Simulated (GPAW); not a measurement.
**Si K ELNES/XANES of Si2W (P6_222) from DFT**

Aim: the dependence of the Si K near-edge features of Si2W (P6_222) on volume.

Main program and level: GPAW 26.7.0; X-ray absorption from dipole matrix elements to empty bands, plane-wave PAW LDA, without spin-orbit coupling.

## (1) Set-up

It takes space group P6_222 (No. 180, hexagonal). The conventional cell has a = 4.617 Å, b = 4.617 Å, c = 6.653 Å, α = 90.00°, β = 90.00°, γ = 120.00°. Nearest to W lie 10 Si at 2.59 to 2.69 Å. Nearest to Si lie 5 Si at 2.57 to 2.69 Å and 5 W at 2.59 to 2.69 Å. Farther neighbours are not listed.

Structure file:

```cif
data_structure
_symmetry_space_group_name_H-M 'P6_222'
_symmetry_Int_Tables_number 180
_cell_length_a 4.6169
_cell_length_b 4.6169
_cell_length_c 6.6532
_cell_angle_alpha 90.000
_cell_angle_beta 90.000
_cell_angle_gamma 120.000
_cell_volume 122.82
loop_
_atom_site_label
_atom_site_type_symbol
_atom_site_symmetry_multiplicity
_atom_site_Wyckoff_symbol
_atom_site_fract_x
_atom_site_fract_y
_atom_site_fract_z
_atom_site_occupancy
W1 W 3 d 0.50000 0.00000 0.50000 1
Si1 Si 6 j 0.32725 0.16363 0.16667 1
```

## (2) Ground state of the crystal

A plain self-consistent run shows whether there is a gap, which decides the set-up of the core-hole run.

The input, scf.py:

```python
import numpy as np
from ase import Atoms
from ase.parallel import parprint, paropen
from gpaw import GPAW, PW, FermiDirac, Mixer, MixerDif, setup_paths
from gpaw.test import gen
setup_paths.insert(0, '.')
gen('Si', name='nch1s', xcname='LDA', corehole=(1, 0, 0), write_xml=True)
from gpaw.mpi import world
world.barrier()

atoms = Atoms('W3Si6',
    cell=[[4.61685238, 0, 0],
     [-2.30842619, 3.99831145, 0],
     [0, 0, 6.653222]],
    scaled_positions=[[0.5, 0, 0.5],
     [0.5, 0.5, 0.83333333],
     [0, 0.5, 0.16666667],
     [0.327252, 0.163626, 0.16666667],
     [0.836374, 0.163626, 0.83333333],
     [0.163626, 0.327252, 0.5],
     [0.672748, 0.836374, 0.16666667],
     [0.163626, 0.836374, 0.83333333],
     [0.836374, 0.672748, 0.5]],
    pbc=True)
atoms.calc = calc = GPAW(legacy_gpaw=True, mode=PW(430, force_complex_dtype=True), xc='LDA', setups={3: 'nch1s'},
    kpts={'size': (6, 6, 4), 'gamma': True}, occupations=FermiDirac(0.05),
    charge=0, mixer=Mixer(0.1, 5, 50), maxiter=150,
    convergence={'density': 0.0001, 'eigenstates': 1e-6}, txt='scf.txt')
energy = atoms.get_potential_energy() + calc.get_reference_energy()
ef = calc.get_fermi_level()
out = dict(energy=energy, fermi=ef, forces=atoms.get_forces().tolist())
parprint(f'all-electron energy {energy:.4f} eV, Fermi level {ef:.4f} eV')
ev = np.array([[calc.get_eigenvalues(k, s) for k in range(len(calc.get_ibz_k_points()))] for s in range(calc.get_number_of_spins())])
out['homo'], out['lumo'], out['counts'] = ev[ev < ef].max(), ev[ev > ef].min(), sorted(set((ev < ef).sum((0, 2)).tolist()))
out['filled'] = (ev[:, 0] < ef).sum(1).tolist()
import json
with paropen('out.json', 'w') as f:
    json.dump(out, f)
```

On the command line:

```
> OMP_NUM_THREADS=1 mpirun -n 4 gpaw python scf.py
```

Numbers of over 12 decimals in the logs are rounded to 6 here.

What it wrote:

```text
Input parameters:
  convergence: {density: 0.0001,
                eigenstates: 1e-06}
  kpts: {gamma: True,
         size: (6, 6, 4)}
  maxiter: 150
  mixer: {backend: pulay,
          beta: 0.1,
          method: separate,
          nmaxold: 5,
          weight: 50}
  mode: {ecut: 430.0,
         force_complex_dtype: True,
         name: pw}
  occupations: {fixmagmom: False,
                name: fermi-dirac,
                width: 0.05}
  setups: {3: nch1s}

Initialize ...

[... PAW data sets ...]

Reference energy: -1362700.597748  # eV

Spin-paired calculation

[... convergence settings ...]
Symmetries present (total): 1
  [... symmetry matrices ...]

144 k-points: 6 x 6 x 4 Monkhorst-Pack grid + [1/12,1/12,1/8]
76 k-points in the irreducible part of the Brillouin zone
       k-points in crystal coordinates                weights
   0:     0.00000000    0.00000000    0.00000000          1/144
   1:     0.00000000    0.00000000    0.25000000          2/144
   2:     0.00000000    0.00000000    0.50000000          1/144
   3:     0.00000000    0.16666667   -0.25000000          2/144
   4:     0.00000000    0.16666667    0.00000000          2/144
   5:     0.00000000    0.16666667    0.25000000          2/144
   6:     0.00000000    0.16666667    0.50000000          2/144
   7:     0.00000000    0.33333333   -0.25000000          2/144
   8:     0.00000000    0.33333333    0.00000000          2/144
   9:     0.00000000    0.33333333    0.25000000          2/144
          ...
  75:     0.50000000    0.50000000    0.50000000          1/144

Wave functions: Plane wave expansion
  Cutoff energy: 430.000 eV
  Number of coefficients (min, max): 2474, 2513
  Pulay-stress correction: 0.000000 eV/Ang^3 (de/decut=0.000000)
  Using FFTW library
  Wavefunction extrapolation:
    Improved wavefunction reuse through dual PAW basis

Occupation numbers: Fermi-Dirac:
  width: 0.0500  # eV

Eigensolver
   Davidson(niter=2)

Densities:
  Coarse grid: 24*24*32 grid
  Fine grid: 48*48*64 grid
  Total Charge: 0.000000

Density mixing:
  Method: separate
  Backend: pulay
  Linear mixing parameter: 0.1
  old densities: 5
  Width of damping distribution: 1.1
  Damping of long wavelength oscillations: 50

[... Hamiltonian set-up ...]
Number of atoms: 9
Number of atomic orbitals: 63
Number of bands in calculation: 44
Number of valence electrons: 66
Bands to converge: occupied

... initialized

Initializing position-dependent things.

Density initialized from atomic densities
Creating initial wave functions:
  44 bands from LCAO basis set

         Si
              W
                   Si
                 Si
           Si
               SW
         W
             Si

Atomic positions and initial magnetic moments

Positions:
   0 W      2.308426    0.000000    3.326611    ( 0.0000,  0.0000,  0.0000)
   1 W      1.154213    1.999156    5.544352    ( 0.0000,  0.0000,  0.0000)
   2 W     -1.154213    1.999156    1.108870    ( 0.0000,  0.0000,  0.0000)
   3 Si     1.133156    0.654228    1.108870    ( 0.0000,  0.0000,  0.0000)
   4 Si     3.483697    0.654228    5.544352    ( 0.0000,  0.0000,  0.0000)
   5 Si     0.000000    1.308455    3.326611    ( 0.0000,  0.0000,  0.0000)
   6 Si     1.175271    3.344084    1.108870    ( 0.0000,  0.0000,  0.0000)
   7 Si    -1.175271    3.344084    5.544352    ( 0.0000,  0.0000,  0.0000)
   8 Si     2.308426    2.689856    3.326611    ( 0.0000,  0.0000,  0.0000)

Unit cell:
           periodic     x           y           z      points  spacing
  1. axis:    yes    4.616852    0.000000    0.000000    24     0.1666
  2. axis:    yes   -2.308426    3.998311    0.000000    24     0.1666
  3. axis:    yes    0.000000    0.000000    6.653222    32     0.2079

  Lengths:   4.616852   4.616852   6.653222
  Angles:   90.000000  90.000000 120.000000

Effective grid spacing dv^(1/3) = 0.1882

iter:   1   -77.178454
iter:   2   -77.363442   -0.98  -1.20
iter:   3   -77.161332   -1.90  -1.23
iter:   4   -77.281014   -2.09  -1.61
iter:   5   -77.216774   -1.68  -2.06
iter:   6   -77.229728   -1.84  -2.05
iter:   7   -77.175943   -2.57  -2.18
iter:   8   -77.178857   -2.88  -2.98
iter:   9   -77.176405c  -3.68  -2.68
iter:  10   -77.176283c  -6.09c -3.46
iter:  11   -77.176280c  -5.10  -3.70
iter:  12   -77.176297c  -5.10  -3.66
iter:  13   -77.176264c  -5.74  -3.75
iter:  14   -77.176264c  -6.31c -4.54c

Converged after 14 iterations.

Dipole moment: (-0.000000, -0.000000, -0.000000) |e|*Ang

Energy contributions relative to reference atoms: (reference = -1362700.597748)

Kinetic:        +44.582142
Potential:      -34.050039
External:        +0.000000
XC:             -87.330149
Entropy (-ST):   -0.004131
Local:           -0.376154
SIC:             +0.000000
--------------------------
Free energy:    -77.178330
Extrapolated:   -77.176264

Showing only first 2 kpts
 Kpt  Band  Eigenvalues  Occupancy
  0    31     10.28458    2.00000
  0    32     11.88687    2.00000
  0    33     15.02023    0.00000
  0    34     15.04140    0.00000

  1    31     10.34272    2.00000
  1    32     12.41667    1.99925
  1    33     14.10033    0.00000
  1    34     14.75848    0.00000

Fermi level: 12.81084

No gap
No difference between direct/indirect transitions

Forces in eV/Ang:
  0 W     0.00000   -0.00000    0.00000
  1 W    -0.00000    0.00000    0.00001
  2 W     0.00000    0.00000   -0.00001
  3 Si    0.05090    0.02938   -0.00000
  4 Si   -0.05090    0.02938    0.00000
  5 Si    0.00000    0.05875   -0.00000
  6 Si   -0.05090   -0.02938   -0.00000
  7 Si    0.05090   -0.02938    0.00000
  8 Si   -0.00000   -0.05875   -0.00000
Scalar-relativistic atomic LDA calculation for Si (Silicon, Z=14)
Core hole in 1s state (1s occupation: 2.0)
450 radial gridpoints.
|------------------------------------------------|
|------------------------------------------------|
[... the atom generator's iteration count ...]

Energy contributions:
-------------------------
Kinetic:     +289.200818
XC:           -19.595459
Potential:   -558.407745
-------------------------
Total:       -288.802385

state      eigenvalue         ekin         rmax
-----------------------------------------------
1s^2.0 :   -65.348349    92.179850        0.073
2s^2.0 :    -5.098251    13.047377        0.456
2p^6.0 :    -3.513548    12.237934        0.387
3s^2.0 :    -0.399754     1.628943        1.773
3p^2.0 :    -0.152955     1.030438        2.146
-----------------------------------------------
(units: Bohr and Hartree)

Generating PAW setup
Kinetic energy of the core from tauc = 284.492433
Cutoffs:
rc(s)=2.000
rc(p)=2.000
rc(d)=2.000
rc(vbar)=1.800
rc(comp)=2.000
rc(nct)=2.000

Kinetic energy of the core states: 283.882055
Charge: 0.0
Core electrons: 10.0
Valence electrons: 4.0
Pseudo-core charge: 0.185992
Shape function alpha=2.500
Pseudo-electron charge 4.425116
state    eigenvalue         norm
--------------------------------
3s(2) :    -0.399754     1.114161
*s    :     0.600246
3p(2) :    -0.152955     1.005401
*p    :     0.847045
*d    :     0.000000
--------------------------------

Diagonalizing with gridspacing h=0.050

state   all-electron     PAW
-------------------------------
3s:      -0.399754    -0.399911
3p:      -0.152955    -0.153089
*d:                    0.032715
*f:                    0.069217
-------------------------------
all-electron energy -1362777.7740 eV, Fermi level 12.8108 eV
```

Wall time 30 s (4 MPI ranks of AMD EPYC 9R14 (Zen 4), shared host); peak memory 0.27 GiB; 2 min of CPU time.

The mesh shows no gap, so the system is treated as a metal and the core electron is put at the Fermi level (neutral cell).

## (3) Cell without a hole, the energy reference

The photon energy needs a difference of total energies, so the cell and mesh of the coming hole run are first run without a hole.

This run holds the same structure in another cell (γ 120.0 → 60.0°).

Changes to scf.py since step 2:

```diff
@@ -11,17 +11,17 @@
 atoms = Atoms('W3Si6',
-    cell=[[4.61685238, 0, 0],
-     [-2.30842619, 3.99831145, 0],
-     [0, 0, 6.653222]],
-    scaled_positions=[[0.5, 0, 0.5],
+    cell=[[-2.30842619, -3.99831145, 0],
+     [-4.61685238, 0, 0],
+     [0, 0, -6.653222]],
+    scaled_positions=[[0, 0.5, 0.5],
+     [0.5, 0, 0.16666667],
      [0.5, 0.5, 0.83333333],
-     [0, 0.5, 0.16666667],
-     [0.327252, 0.163626, 0.16666667],
-     [0.836374, 0.163626, 0.83333333],
-     [0.163626, 0.327252, 0.5],
-     [0.672748, 0.836374, 0.16666667],
-     [0.163626, 0.836374, 0.83333333],
-     [0.836374, 0.672748, 0.5]],
+     [0.836374, 0.836374, 0.83333333],
+     [0.836374, 0.327252, 0.16666667],
+     [0.672748, 0.163626, 0.5],
+     [0.163626, 0.163626, 0.83333333],
+     [0.163626, 0.672748, 0.16666667],
+     [0.327252, 0.836374, 0.5]],
     pbc=True)
 atoms.calc = calc = GPAW(legacy_gpaw=True, mode=PW(430, force_complex_dtype=True), xc='LDA', setups={3: 'nch1s'},
-    kpts={'size': (6, 6, 4), 'gamma': True}, occupations=FermiDirac(0.05),
+    kpts={'size': (6, 6, 4), 'gamma': True}, occupations=FermiDirac(0.1),
     charge=0, mixer=Mixer(0.1, 5, 50), maxiter=150,
```

What it wrote:

```text
Input parameters:
  convergence: {density: 0.0001,
                eigenstates: 1e-06}
  kpts: {gamma: True,
         size: (6, 6, 4)}
  maxiter: 150
  mixer: {backend: pulay,
          beta: 0.1,
          method: separate,
          nmaxold: 5,
          weight: 50}
  mode: {ecut: 430.0,
         force_complex_dtype: True,
         name: pw}
  occupations: {fixmagmom: False,
                name: fermi-dirac,
[...]
3s(2) :    -0.399754     1.114161
*s    :     0.600246
3p(2) :    -0.152955     1.005401
*p    :     0.847045
*d    :     0.000000
--------------------------------

Diagonalizing with gridspacing h=0.050

state   all-electron     PAW
-------------------------------
3s:      -0.399754    -0.399911
3p:      -0.152955    -0.153089
*d:                    0.032715
*f:                    0.069217
-------------------------------
all-electron energy -1362777.7703 eV, Fermi level 12.7575 eV
[key lines of the parts left out:]
Converged after 13 iterations.
Dipole moment: (-0.000000, -0.000000, -0.000000) |e|*Ang
Free energy:    -77.186520
Fermi level: 12.75750
```

Elapsed: 28 s, on 4 MPI ranks; peak memory 0.27 GiB.

Reference energy: -1362777.770 eV with the cores included.

(Part 1 of 3 ends here.)

[Banner, clock and machine lines of the logs are left out without a mark of their own.]

[Logs are printed without paths, hosts, clocks, repeated set-up lines and the standing remarks that a program may print on its own settings, such as how far it seeks lower states.]

[Hosts, paths, dates, database ids (printed as entryN), source tags and the programs' standing remarks are cut or masked in the printed files.]

[Lists of maxima count a maximum above −3 eV only where it reaches 4 % of the highest in the window and stands out from its surroundings by 2 % of it (1.5 % where it reaches 55 %); shoulders and weaker maxima are passed over, and of the rest the first, up to two pre-edge ones and the few strongest are named.]
